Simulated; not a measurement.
# Photoemission of amorphous SiO, part 5 of 5

How wide do site differences make the core lines of amorphous SiO?

DFT, PBE, plane-wave PAW, default files, scalar-relativistic.

So far. Step 4 (Dynamics at 300 K): Beyond half the shortest lattice vector, 4.2 Å, g(r) counts periodic images.

## Step 6: Valence states

The base run gives the projected DOS, from which the spectra are built.

input.yaml reads:

```yaml
crystal:
  lattice:
    - [8.4942445963, 0.0, 0.0]
    - [0.0, 8.4942445963, 0.0]
    - [0.0, 0.0, 8.4942445963]
  atoms:
    - { symbol: Si, position: [0.9491067464, 0.6079360585, 0.8872307901] }
    - { symbol: Si, position: [-0.0050530715, 0.6677804394, 0.3393570411] }
    - { symbol: Si, position: [0.8963010773, 0.0762637239, 0.7223194433] }
    - { symbol: Si, position: [0.5557449138, 0.8541529465, 0.4709436183] }
    - { symbol: Si, position: [0.4481323396, 0.5628367424, 1.0714122672] }
    - { symbol: Si, position: [0.258400583, 0.4637913584, 0.765132628] }
    - { symbol: Si, position: [0.7078445829, 0.5705204926, 0.6472041382] }
    - { symbol: Si, position: [0.8034970018, 0.2617390184, 0.168968959] }
    - { symbol: Si, position: [0.1002588815, 0.0736556939, 1.0503334397] }
    - { symbol: Si, position: [-0.0244500117, 0.836946655, 0.5749089666] }
    - { symbol: Si, position: [0.3678218088, 0.2148038773, 1.2016433696] }
    - { symbol: Si, position: [0.7565622938, 0.5350492983, 0.0822209981] }
    - { symbol: Si, position: [0.3428281093, 0.1176203694, 0.8022208671] }
    - { symbol: Si, position: [0.606827275, 0.0574672477, 0.1511274723] }
    - { symbol: Si, position: [0.1505598455, 0.7947721761, 1.129470538] }
    - { symbol: Si, position: [0.8672451418, 0.3820017428, 0.5050773118] }
    - { symbol: Si, position: [0.6216274878, 1.0570742758, 0.8015158199] }
    - { symbol: Si, position: [0.2153927425, 0.7199778851, 0.5070643427] }
    - { symbol: O, position: [0.0170236499, 0.0714374973, 0.8748707094] }
    - { symbol: O, position: [0.298429552, 0.2848777259, 0.7122583811] }
    - { symbol: O, position: [0.6266801069, -0.0429661235, -0.0203104168] }
    - { symbol: O, position: [0.6222863368, 0.9366220053, 0.3080929235] }
    - { symbol: O, position: [0.2733857126, 0.1702137249, 1.0080283098] }
    - { symbol: O, position: [0.3860428838, 0.522979041, 0.8941219718] }
    - { symbol: O, position: [0.5894591193, 0.9529733606, 0.6321952199] }
    - { symbol: O, position: [0.8795430335, 0.6930905585, 0.7127412186] }
    - { symbol: O, position: [0.9884590801, 0.1911369287, 0.1564372521] }
    - { symbol: O, position: [0.3652585838, -0.1720783272, 0.4495854185] }
    - { symbol: O, position: [0.9342388265, 0.235994648, 0.6154469628] }
    - { symbol: O, position: [0.0747874003, 0.471094049, 0.829196621] }
    - { symbol: O, position: [0.3350430705, 0.7162647189, 0.1261129553] }
    - { symbol: O, position: [0.6417711343, 0.6820948662, 0.4984030503] }
    - { symbol: O, position: [0.2847105557, 0.5743285378, 0.6116459178] }
    - { symbol: O, position: [0.0624728168, 0.7443811818, 0.9614160267] }
    - { symbol: O, position: [-0.2246141409, 0.2938365123, 0.3605666602] }
    - { symbol: O, position: [0.4128641434, 0.4075749181, 0.1830978418] }
kpoints:
  mp_grid: { grid: [2, 2, 2] }
scf:
  occupations: { method: fermi_dirac, width: 0.03 }
  n_extra_bands: 30
hamiltonian:
  xc: pbe
  pseudopotentials: { kind: paw }
output:
  forces: true
  stress: true
  efg: { contact_densities: true }
  dos:
    projected:
      site_lists:
        Si: [0, 1, 2, 3, 4, 5, 6, 7, 8, 9, 10, 11, 12, 13, 14, 15, 16, 17]
        O: [18, 19, 20, 21, 22, 23, 24, 25, 26, 27, 28, 29, 30, 31, 32, 33, 34, 35]
    de: 0.05
    e_range: [-30, 12]
    method: { smearing: { sigma: 0.15, scheme: gaussian } }
```

Command:

```sh
$ dft run input.yaml --threads 8 --pin off --max-ram 40960MiB --backend cuda --events-out ev --progress --plain --runs-dir out
```

Numbers of over 12 decimals in the logs are rounded to 6 here.

What it wrote:

```text
[...]
Crystal: 36 atoms, lattice volume = 612.878 Å³
Basis set: ecut = 420 eV, 11981 PW (Γ), exchange–correlation on 120×120×120 points (8 copies of the dense FFT grid, shifted against one another)
Bands: 120, of which v1, the nominal top of the filled ones, is band 90 counted from 1 (89 counted from 0)
Symmetry: 1 space group operations
[...]
k-points: 8
[...]
SCF iter   1: F=—  HF=-21671.791561 eV  |F-HF|=—  |Δ(HF+E_count)|=         —  Δρ=6.84e-3  dr2=9.05e-1  ethr=1.77e-3  ⟨swp⟩=7.0  Hψ=4601  notcnv=0  defer=125
[...]
SCF iter   6: F=—  HF=-21671.661268 eV  |F-HF|=—  |Δ(HF+E_count)|=   1.48e-4  Δρ=1.83e-4  dr2=3.87e-4  ethr=6.10e-7  ⟨swp⟩=2.0  Hψ=1313  notcnv=0  defer=178
[...]
SCF iter  10: F=—  HF=-21671.661302 eV  |F-HF|=—  |Δ(HF+E_count)|=   1.63e-6  Δρ=1.74e-5  dr2=2.73e-6  ethr=7.31e-9  ⟨swp⟩=2.6  Hψ=1353  notcnv=0  defer=178
[...]
SCF iter  12: F=-21671.661302 eV  HF=-21671.661302 eV  |F-HF|=5.18e-8  |Δ(HF+E_count)|=   3.47e-8  Δρ=3.13e-6  dr2=9.13e-8  ethr=5.56e-11  ⟨swp⟩=13.6  Hψ=6288  notcnv=0
SCF 1 converged in 12 iterations: F = -21671.661302 eV  dr2 = 9.13e-8
[...]
SCF converged after 12 iterations
Free energy (F): -21671.661302 eV
[...]
Internal energy: -21671.640037 eV  (E = F + TS)
E sigma→0 (E₀):  -21671.650669 eV
Entropy (-TS):   -0.021265 eV (-0.591 meV/atom)
Fermi energy:    4.700425 eV
[...]
electrostatic potential = -618.257003 V   contact ρ = 2155.537826 e/Å³
--- Band table (eV; the first three rows and the last of 8) ---
[...]
```

Elapsed: 3.3 s, on 1 × NVIDIA GB200 with 8 threads of Arm Neoverse V2, shared host; peak memory 1.4 GiB; 11 s of CPU time.

This step gave:

```
smearing term TS                               : 0.02127 eV
pressure                                       : -2.250 GPa
zero of energy                                 : Fermi level
share of occupied states in no projected shell : 0.0128 of the occupied states in the window
DOS at the Fermi level                         : 5.715 states/eV/cell
```

The DOS has structure finer than the step of the table below, so its rows give means over 1 eV, whole bins alone (the curve runs from -24.1 to 5.22 eV). Peaks (eV: height): total -20.5: 32.3, -7.8: 17.8, -5.1: 28.4, 5.1: 18.3; O 2p -7.8: 12.8, -5.1: 23.5, -4.4: 23.5; Si 3p 2.3: 7.76, 3.2: 7.51, 3.9: 7.76, 5.1: 9.45; Si 3s -11.6: 3.73, -11.0: 3.10, -10.5: 3.59, -3.1: 2.87; O 2s -20.5: 25.4.

DOS against E, zero at the Fermi level; means over each step; values in states/eV/cell:

```tsv
E (eV)	total	O 2p	Si 3p	Si 3s	O 2s
-23	9.4e-4	0	9.3e-5	1.9e-4	6.3e-4
-22	7.39	0.0944	0.823	1.32	5.10
-21	17.4	0.164	2.57	1.51	13.0
-20	11.2	0.0655	1.94	0.247	8.89
-19	0	0	0	0	0
-18	0	0	0	0	0
-17	0	0	0	0	0
-16	0	0	0	0	0
-15	0	0	0	0	0
-14	0	0	0	0	0
-13	0	0	0	0	0
-12	3.02	1.74	0.123	1.09	0.0449
-11	8.04	4.39	0.626	2.79	0.178
-10	9.35	5.38	1.13	2.51	0.249
-9	8.56	5.34	1.48	1.49	0.164
-8	14.4	9.61	3.23	1.27	0.136
-7	9.73	5.61	2.96	0.804	0.240
-6	18.5	13.0	3.88	0.965	0.441
-5	25.6	20.9	2.87	1.05	0.385
-4	22.0	17.9	2.23	1.34	0.217
-3	9.81	4.93	2.93	1.59	0.117
-2	7.58	2.06	4.23	1.02	0.0734
-1	3.82	0.546	2.47	0.652	0.0432
0	5.27	0.695	3.46	0.871	0.0703
1	4.61	0.397	2.85	0.829	0.212
2	10.1	0.826	6.10	1.37	0.761
3	11.3	0.982	6.42	1.55	0.716
4	11.8	0.964	6.41	1.48	0.651
```

Sums over each group's atoms; a table of it gives point samples, which can step over narrow peaks. The DOS of the group by E, zero at the Fermi level; values in states/eV:

```tsv
E (eV)	O: O 2p	Si: Si 3p	Si: Si 3s	O: O 2s
-23	0	0	0	0
-22	0.115	1.12	1.77	6.68
-21	0.169	2.47	1.61	12.7
-20	0.0368	0.942	0.0685	4.17
-19	0	0	0	0
-18	0	0	0	0
-17	0	0	0	0
-16	0	0	0	0
-15	0	0	0	0
-14	0	0	0	0
-13	0	0	0	0
-12	0.420	0.0263	0.267	0.00972
-11	3.99	0.673	2.69	0.167
-10	4.98	1.06	2.25	0.238
-9	3.90	1.05	1.11	0.121
-8	9.31	3.28	1.35	0.150
-7	5.38	3.13	0.784	0.234
-6	13.3	4.20	1.04	0.480
-5	23.0	2.80	1.01	0.400
-4	18.0	2.03	1.26	0.235
-3	5.89	4.73	2.32	0.163
-2	2.16	4.55	1.07	0.0761
-1	0.422	1.62	0.590	0.0290
0	0.756	3.83	0.824	0.0738
1	0.547	3.44	1.14	0.178
2	0.864	6.12	1.22	0.790
3	0.864	5.56	1.44	0.643
4	1.06	7.14	1.61	0.757
5	1.28	8.79	2.02	0.824
```

Simulated valence spectra by photon energy, shown to 13 eV, since a deeper line would dwarf them at some energies; the 100 % can be that line's tail at the edge; this run's widths, added to any smearing of the DOS itself: Gaussian 0.45 eV, Lorentzian 0.2 eV plus 0.03 an eV of depth. Table of intensity by binding energy, zero at the Fermi level; values in % of the maximum within 13 eV:

```tsv
binding energy (eV)	21.2 eV	40.8 eV	1486.7 eV	5950 eV	8047.8 eV
-1	0.788	0.835	2.75	2.24	2.19
0	4.01	4.45	29.6	25.4	24.9
1	5.14	5.62	34.0	29.5	29.1
2	13.7	14.4	55.4	45.3	44.4
3	30.0	30.8	80.1	69.5	68.7
4	83.0	83.1	92.5	64.1	62.1
5	97.2	97.3	99.9	62.1	59.3
6	63.3	63.9	90.0	60.2	57.6
7	33.5	34.1	63.7	46.9	45.4
8	43.5	44.1	74.1	57.4	56.1
9	27.8	28.7	72.6	65.7	65.1
10	25.6	27.3	96.4	94.5	94.3
11	14.8	22.1	94.2	96.6	96.8
12	-	9.66	41.5	42.5	42.6
```

Maxima picked by a test of local sharpness, so broad peaks and shoulders can be missing; peaks within 0.45 eV of a curve's cut are left out. Valence peaks, by row:

```tsv
photon energy (eV)	binding energy (eV)	height (% of the maximum within 13 eV)	main shell	its share (%)
21.2	9.5	28.23	O 2p	96.08
21.2	7.95	43.69	O 2p	97.25
21.2	4.6	100	O 2p	98.88
21.2	0.4	6.145	O 2p	79.79
40.8	20.6	20.12	O 2s	89.23
40.8	9.5	29.55	O 2p	91.92
40.8	7.95	44.25	O 2p	95.13
40.8	4.6	100	O 2p	97.73
40.8	0.4	6.836	O 2p	71.03
1487	20.6	652.4	O 2s	94.55
1487	10.5	99.29	Si 3s	75.53
1487	8.3	78.5	Si 3s	57.17
1487	3.3	88.92	Si 3s	60.64
1487	2.3	57.91	Si 3s	60.54
1487	0.35	47.73	Si 3s	62.92
5950	20.6	498.9	O 2s	93.18
5950	10.55	100	Si 3s	88.62
5950	8.4	64.73	Si 3s	82.75
5950	5.55	63.43	Si 3s	60.1
5950	3.2	75.8	Si 3s	85.29
5950	0.4	41.59	Si 3s	85.36
8048	20.6	468.2	O 2s	92.76
8048	10.55	100	Si 3s	89.83
8048	8.4	63.73	Si 3s	85.19
8048	5.6	60.54	Si 3s	63.7
8048	3.2	74.88	Si 3s	87.52
8048	0.4	41.01	Si 3s	87.75
```

Shapes are the site's partial DOS without matrix elements, which overweights lines from ligand s bands. Table of intensity by emission energy less the core level's binding energy, zero at the Fermi level; read off at these points; 7 of 9 lines; values in % of the unpolarised maximum:

```tsv
emission energy less the core level's binding energy (eV)	Si K-beta	Si K-beta, E along x	Si K-beta, E along y	Si K-beta, E along z	Si L2,3	O K	O K, E along x
-24.0	3.29	2.92	3.17	3.77	2.30	0.118	0.110
-23.0	7.91	7.12	7.55	9.06	8.10	0.192	0.173
-22.0	24.4	22.5	23.1	27.5	39.7	0.497	0.453
-21.0	49.4	42.5	48.4	57.4	46.7	0.735	0.621
-20.7	53.6	43.0	53.3	64.4	39.2	0.723	0.576
-20.0	39.1	27.6	38.7	51.0	16.0	0.487	0.379
-19.0	10.7	7.79	10.4	13.9	3.41	0.258	0.226
-18.0	4.36	3.47	4.27	5.35	1.66	0.258	0.235
-17.0	2.71	2.33	2.66	3.15	1.22	0.307	0.280
-16.0	2.17	1.99	2.13	2.39	1.15	0.394	0.357
-15.0	2.10	2.03	2.05	2.20	1.37	0.543	0.487
-14.0	2.41	2.44	2.34	2.44	2.08	0.842	0.742
-13.0	3.48	3.64	3.34	3.46	4.98	1.76	1.52
-12.0	8.23	8.78	7.73	8.19	43.8	9.46	8.01
-11.0	19.2	21.0	17.7	18.8	99.4	20.6	15.6
-10.0	31.9	33.9	28.8	33.1	92.9	25.7	20.3
-9.0	48.3	51.3	42.4	51.2	63.0	29.1	26.6
-8.0	74.5	80.3	66.2	77.1	49.2	41.4	38.3
-7.0	82.3	86.3	93.9	66.6	34.2	34.7	32.1
-6.2	94.9	106	106	73.5	38.3	55.5	60.5
-6.0	96.1	108	106	74.4	39.5	63.6	70.8
-5.9	96.2	109	105	74.5	40.1	67.8	75.9
-5.0	81.8	90.4	90.4	64.5	43.0	97.1	109
-4.0	69.9	72.7	83.1	53.8	54.1	82.6	80.7
-3.0	83.5	111	81.5	57.6	64.4	30.5	33.3
-2.8	85.5	114	81.9	60.5	56.9	23.7	28.9
-2.0	99.7	104	110	85.3	40.3	12.0	15.4
-1.9	99.8	101	111	87.4	38.0	11.0	13.7
-1.7	97.1	94.8	107	88.9	32.7	8.92	10.4
-1.0	76.7	77.7	75.4	76.0	28.3	4.59	5.12
0.0	54.7	63.1	48.4	46.5	23.6	3.13	4.23
1.0	8.89	9.89	8.23	7.59	0.630	0.687	0.750
```

Recipe: projected DOS times atomic cross section and asymmetry factor (linear light, 10° from the polarisation), occupied states only, Fermi edge at 300 K, a Lorentzian width of 0.2 eV growing by 0.03 eV per eV of binding energy, and a resolution of 0.45 eV. Curves are cut 10 eV under the photon energy, above any shell that the free atom's threshold puts out of reach, or at the lower edge of the window: 11.2 eV at 21.2 eV, 24.1 eV at 40.8 eV, 24.1 eV at 1486.7 eV, 24.1 eV at 5950 eV and 24.1 eV at 8047.8 eV. Matrix elements of the solid and inelastic losses aren't modelled, nor non-dipole terms, which matter above 3 keV.

Share of each shell in the spectrum's area (%), by photon energy:

```tsv
shell	21.2 eV	40.8 eV	1486.7 eV	5950 eV	8047.8 eV
O 2s	0.0	8.8	63.2	60.1	58.6
O 2p	97.0	86.0	6.9	1.3	0.9
Si 3s	1.3	3.0	25.0	37.2	39.4
Si 3p	1.7	2.3	4.9	1.4	1.1
```

The largest force component on a free atom is 0.050 eV/Å, a little over the usual target of 0.03 eV/Å. At the Fermi level the DOS is 5.71 states/eV a cell, and on the broadened curves Si 3p holds 68 % of the total there.

## Step 7: Core holes

XPS shifts tell sites apart. Each chosen atom gets a core hole in a self-consistent pass of its own.

input.yaml, as its differences from that of step 6:

```diff
@@ -6,5 +6,5 @@
   atoms:
-    - { symbol: Si, position: [0.9491067464, 0.6079360585, 0.8872307901] }
-    - { symbol: Si, position: [-0.0050530715, 0.6677804394, 0.3393570411] }
-    - { symbol: Si, position: [0.8963010773, 0.0762637239, 0.7223194433] }
+    - { symbol: Si_h, position: [0.9491067464, 0.6079360585, 0.8872307901] }
+    - { symbol: Si_h, position: [-0.0050530715, 0.6677804394, 0.3393570411] }
+    - { symbol: Si_h, position: [0.8963010773, 0.0762637239, 0.7223194433] }
     - { symbol: Si, position: [0.5557449138, 0.8541529465, 0.4709436183] }
@@ -24,5 +24,5 @@
     - { symbol: Si, position: [0.2153927425, 0.7199778851, 0.5070643427] }
-    - { symbol: O, position: [0.0170236499, 0.0714374973, 0.8748707094] }
-    - { symbol: O, position: [0.298429552, 0.2848777259, 0.7122583811] }
-    - { symbol: O, position: [0.6266801069, -0.0429661235, -0.0203104168] }
+    - { symbol: O_h, position: [0.0170236499, 0.0714374973, 0.8748707094] }
+    - { symbol: O_h, position: [0.298429552, 0.2848777259, 0.7122583811] }
+    - { symbol: O_h, position: [0.6266801069, -0.0429661235, -0.0203104168] }
     - { symbol: O, position: [0.6222863368, 0.9366220053, 0.3080929235] }
@@ -46,3 +46,3 @@
   occupations: { method: fermi_dirac, width: 0.03 }
-  n_extra_bands: 30
+  n_extra_bands: 26
 hamiltonian:
@@ -52,11 +52,5 @@
   forces: true
-  stress: true
-  efg: { contact_densities: true }
-  dos:
-    projected:
-      site_lists:
-        Si: [0, 1, 2, 3, 4, 5, 6, 7, 8, 9, 10, 11, 12, 13, 14, 15, 16, 17]
-        O: [18, 19, 20, 21, 22, 23, 24, 25, 26, 27, 28, 29, 30, 31, 32, 33, 34, 35]
-    de: 0.05
-    e_range: [-30, 12]
-    method: { smearing: { sigma: 0.15, scheme: gaussian } }
+  core_levels:
+    shells: { Si_h: "2p", O_h: "1s" }
+    counted_from: conduction_bottom
+    add_spin: false
```

What it wrote:

```text
[...]
Crystal: 36 atoms, lattice volume = 612.878 Å³
Basis set: ecut = 420 eV, 11981 PW (Γ), exchange–correlation on 120×120×120 points (8 copies of the dense FFT grid, shifted against one another)
Bands: 116, of which v1, the nominal top of the filled ones, is band 90 counted from 1 (89 counted from 0)
Symmetry: 1 space group operations
[...]
k-points: 8
[...]
SCF iter   1: F=—  HF=-21671.790481 eV  |F-HF|=—  |Δ(HF+E_count)|=         —  Δρ=6.84e-3  dr2=9.05e-1  ethr=1.77e-3  ⟨swp⟩=6.8  Hψ=4401  notcnv=0  defer=105
[...]
SCF iter   6: F=—  HF=-21671.661272 eV  |F-HF|=—  |Δ(HF+E_count)|=   1.43e-4  Δρ=1.83e-4  dr2=3.86e-4  ethr=6.12e-7  ⟨swp⟩=2.0  Hψ=1343  notcnv=0  defer=146
[...]
SCF iter  10: F=—  HF=-21671.661302 eV  |F-HF|=—  |Δ(HF+E_count)|=   1.62e-6  Δρ=1.74e-5  dr2=2.71e-6  ethr=7.28e-9  ⟨swp⟩=2.5  Hψ=1352  notcnv=0  defer=146
[...]
SCF iter  12: F=-21671.661302 eV  HF=-21671.661302 eV  |F-HF|=5.41e-8  |Δ(HF+E_count)|=   3.39e-8  Δρ=3.18e-6  dr2=9.45e-8  ethr=5.56e-11  ⟨swp⟩=14.2  Hψ=5937  notcnv=0
SCF 1 converged in 12 iterations: F = -21671.661302 eV  dr2 = 9.45e-8
[...]
NSCF: frozen V_eff on 8 k-points
the band table was solved once the SCF had ended and its energy, with any forces and stress, was formed, with the checks that follow a solve (3890 applications of the Hamiltonian). They found nothing against the state; the energy, forces and stress were not computed again (output.eigenvalues in the input reference)
── core hole 1/6: 2p of Si_h 0 ──
── 2p of Si_h 0: 101.817 eV over the cell without the hole, in 14 iterations ──
── core hole 2/6: 2p of Si_h 1 ──
── 2p of Si_h 1: 99.149 eV over the cell without the hole, in 14 iterations ──
── core hole 3/6: 2p of Si_h 2 ──
── 2p of Si_h 2: 100.933 eV over the cell without the hole, in 13 iterations ──
[...]
SCF converged after 12 iterations
[...]
--- Core levels from the conduction bottom, as differences alone (as output.core_levels.counted_from types it; a hole's nearest image at 8.5 Å) ---
  the holes have no spin, as output.core_levels.add_spin types it
  atom         alike  shell      binding/eV   shift/eV difference/eV images/eV   SCF
  Si_h 0           1     2p               –     +0.000       101.817         –    14
  Si_h 1           1     2p               –     -2.668        99.149         –    14
  Si_h 2           1     2p               –     -0.884       100.933         –    13
  O_h 18           1     1s               –     +0.000       530.748         –    12
  O_h 19           1     1s               –     +0.061       530.809         –    13
  O_h 20           1     1s               –     -0.518       530.230         –    12
  the dataset of Si_h with a 2p hole: scattering error 0.000 eV (0.000 eV in the local channel); free atom: scalar-relativistic, large and small components
  the two lines of Si_h's 2p: 2p1/2 +0.408 eV and 2p3/2 -0.204 eV off its levels, 1 : 2 in strength
  the dataset of O_h with a 1s hole: scattering error 0.001 eV (0.001 eV in the local channel); free atom: scalar-relativistic, large and small components
```

The job ended after 4.5 s (1 × NVIDIA GB200 with 8 threads; peak memory 1.5 GiB).

Levels are total-energy differences with one electron taken from the core. The electron stays in the lowest empty state, so these are excitation energies, not binding energies. The hole's nearest image is 8.5 Å away, and the holes carry no spin, so absolute levels are rough.

```tsv
atom	region	shell	level (eV)	shift (eV)	potential at nucleus, shift (V)	j lines (eV)	doubts
Si1	-	2p	101.82	+0.88	+0.76	102.22 / 101.61	-
Si2	-	2p	99.15	-1.78	-1.38	99.56 / 98.95	-
Si3	-	2p	100.93	+0.00	+0.00	101.34 / 100.73	-
O19	-	1s	530.75	+0.52	+0.23	-	-
O20	-	1s	530.81	+0.58	-0.07	-	-
O21	-	1s	530.23	+0.00	+0.00	-	-
```

Levels of p, d and f shells are means over their two j lines, weighted by degeneracy; the splitting comes from the atom's own solve. Shifts count from the last listed atom of each element. With the electron kept in the cell, its attraction to the hole differs by site and enters these shifts. A higher potential at the nucleus binds core electrons more tightly, so that column is a rough initial-state shift.

The intensity has structure finer than the step of the table below, so its rows give means over 0.25 eV, whole bins alone (the curve runs from 97.4 to 104 eV). Peaks (eV: height): 98.943: 94.5, 99.547: 47.1, 100.730: 94.5, 101.597: 100, 102.227: 47.2.

The Si 2p lines of the listed atoms alone (other atoms of the cell aren't counted), as Gaussians 0.3 eV wide, no depth weighting. Table of intensity by Si 2p level; means over each step:

```tsv
Si 2p level (eV)	intensity (%)
98.25	5.5e-4
98.50	0.746
98.75	34.5
99.00	75.8
99.25	14.3
99.50	37.7
99.75	17.6
100.00	0.406
100.25	0.356
100.50	24.8
100.75	80.1
101.00	18.1
101.25	37.7
101.50	84.0
101.75	54.3
102.00	15.4
102.25	39.9
102.50	7.28
102.75	0.0541
103.00	0
```

The O 1s lines of the listed atoms alone (other atoms of the cell aren't counted), as Gaussians 0.8 eV wide, no depth weighting. Intensity against O 1s level; read off at these points:

```tsv
O 1s level (eV)	intensity (%)
528.80	0.00612
528.90	0.0202
529.00	0.0612
529.10	0.171
529.20	0.436
529.30	1.02
529.40	2.20
529.50	4.35
529.60	7.91
529.70	13.3
529.80	20.7
529.90	29.9
530.00	40.5
530.10	51.8
530.20	63.1
530.30	74.1
530.40	84.2
530.50	92.7
530.60	98.4
530.68	100.0
530.70	99.9
530.80	96.0
530.90	86.5
531.00	72.7
531.10	56.6
531.20	40.7
531.30	27.0
531.40	16.4
531.50	9.20
531.60	4.74
531.70	2.24
531.80	0.970
531.90	0.387
532.00	0.141
532.10	0.0473
532.20	0.0146
532.30	0.00412
```

## Step 8: Summary of results

```yaml
strongest_listed_peak_within_13_ev_of_the_zero_at_1486p7_ev: 10.5 eV binding, mostly Si 3s
strongest_listed_peak_within_13_ev_of_the_zero_at_21p2_ev: 4.6 eV binding, mostly O 2p
spread_of_the_si_level_over_the_listed_sites: 2.67 eV
spread_of_the_o_level_over_the_listed_sites: 0.58 eV
```

**Reading.** Over the listed sites the core levels spread as follows: Si 2.67 eV and O 0.58 eV. Among the sites run, the most bound Si 2p level is that of Si1, bonded to 3 O and 1 Si; the least bound, 2.67 eV shallower, that of Si2, bonded to 3 Si. That is the order that electronegative neighbours give as a rule, though screening of the hole enters too. Among the sites run, the most bound O 1s level is that of O20, bonded to 2 Si; the least bound, 0.58 eV shallower, that of O21, bonded to 2 Si. These are excitation energies with the electron kept in the cell, so its attraction to the hole, which differs by site, enters the order. At 21.2 eV the valence spectrum has its highest listed peaks within 10.8 eV at 4.6 eV (O 2p), 8.0 eV (O 2p) and 9.5 eV (O 2p). At 1486.7 eV the valence spectrum has its highest listed peaks within 13 eV at 0.3 eV (Si 3s), 2.3 eV (Si 3s), 3.3 eV (Si 3s), 8.3 eV (Si 3s) and 10.5 eV (Si 3s), and the deeper O 2s line at 20.6 eV is higher still. The shell named is the one with most of the intensity, cross sections included, not always the one with most states there. In the main run, from 1486.7 eV towards hard X-rays the Si 3s share grows by 14 points, as its cross section falls more slowly with photon energy than those of the shells it gains on. The dynamics last under a picosecond in a cell of a few dozen atoms, so the model holds more coordination defects than a real glass, and only a few sites got holes. The model has no clear gap, though such a glass is an insulator or semiconductor: dangling, strained and miscoordinated bonds left by the fast quench fill it, and the semilocal gap is too small to begin with.

[Logs are printed without paths, hosts, clocks, repeated set-up lines and the standing remarks that a program may print on its own settings, such as how far it seeks lower states.]

[Hosts, paths, dates, database ids (printed as entryN), source tags and the programs' standing remarks are cut or masked in the printed files.]

[Maps of the electrostatic potential energy from the program leave out the sawtooth potential of an applied field or a dipole correction, so their vacuum need not be flat; work functions include it.]
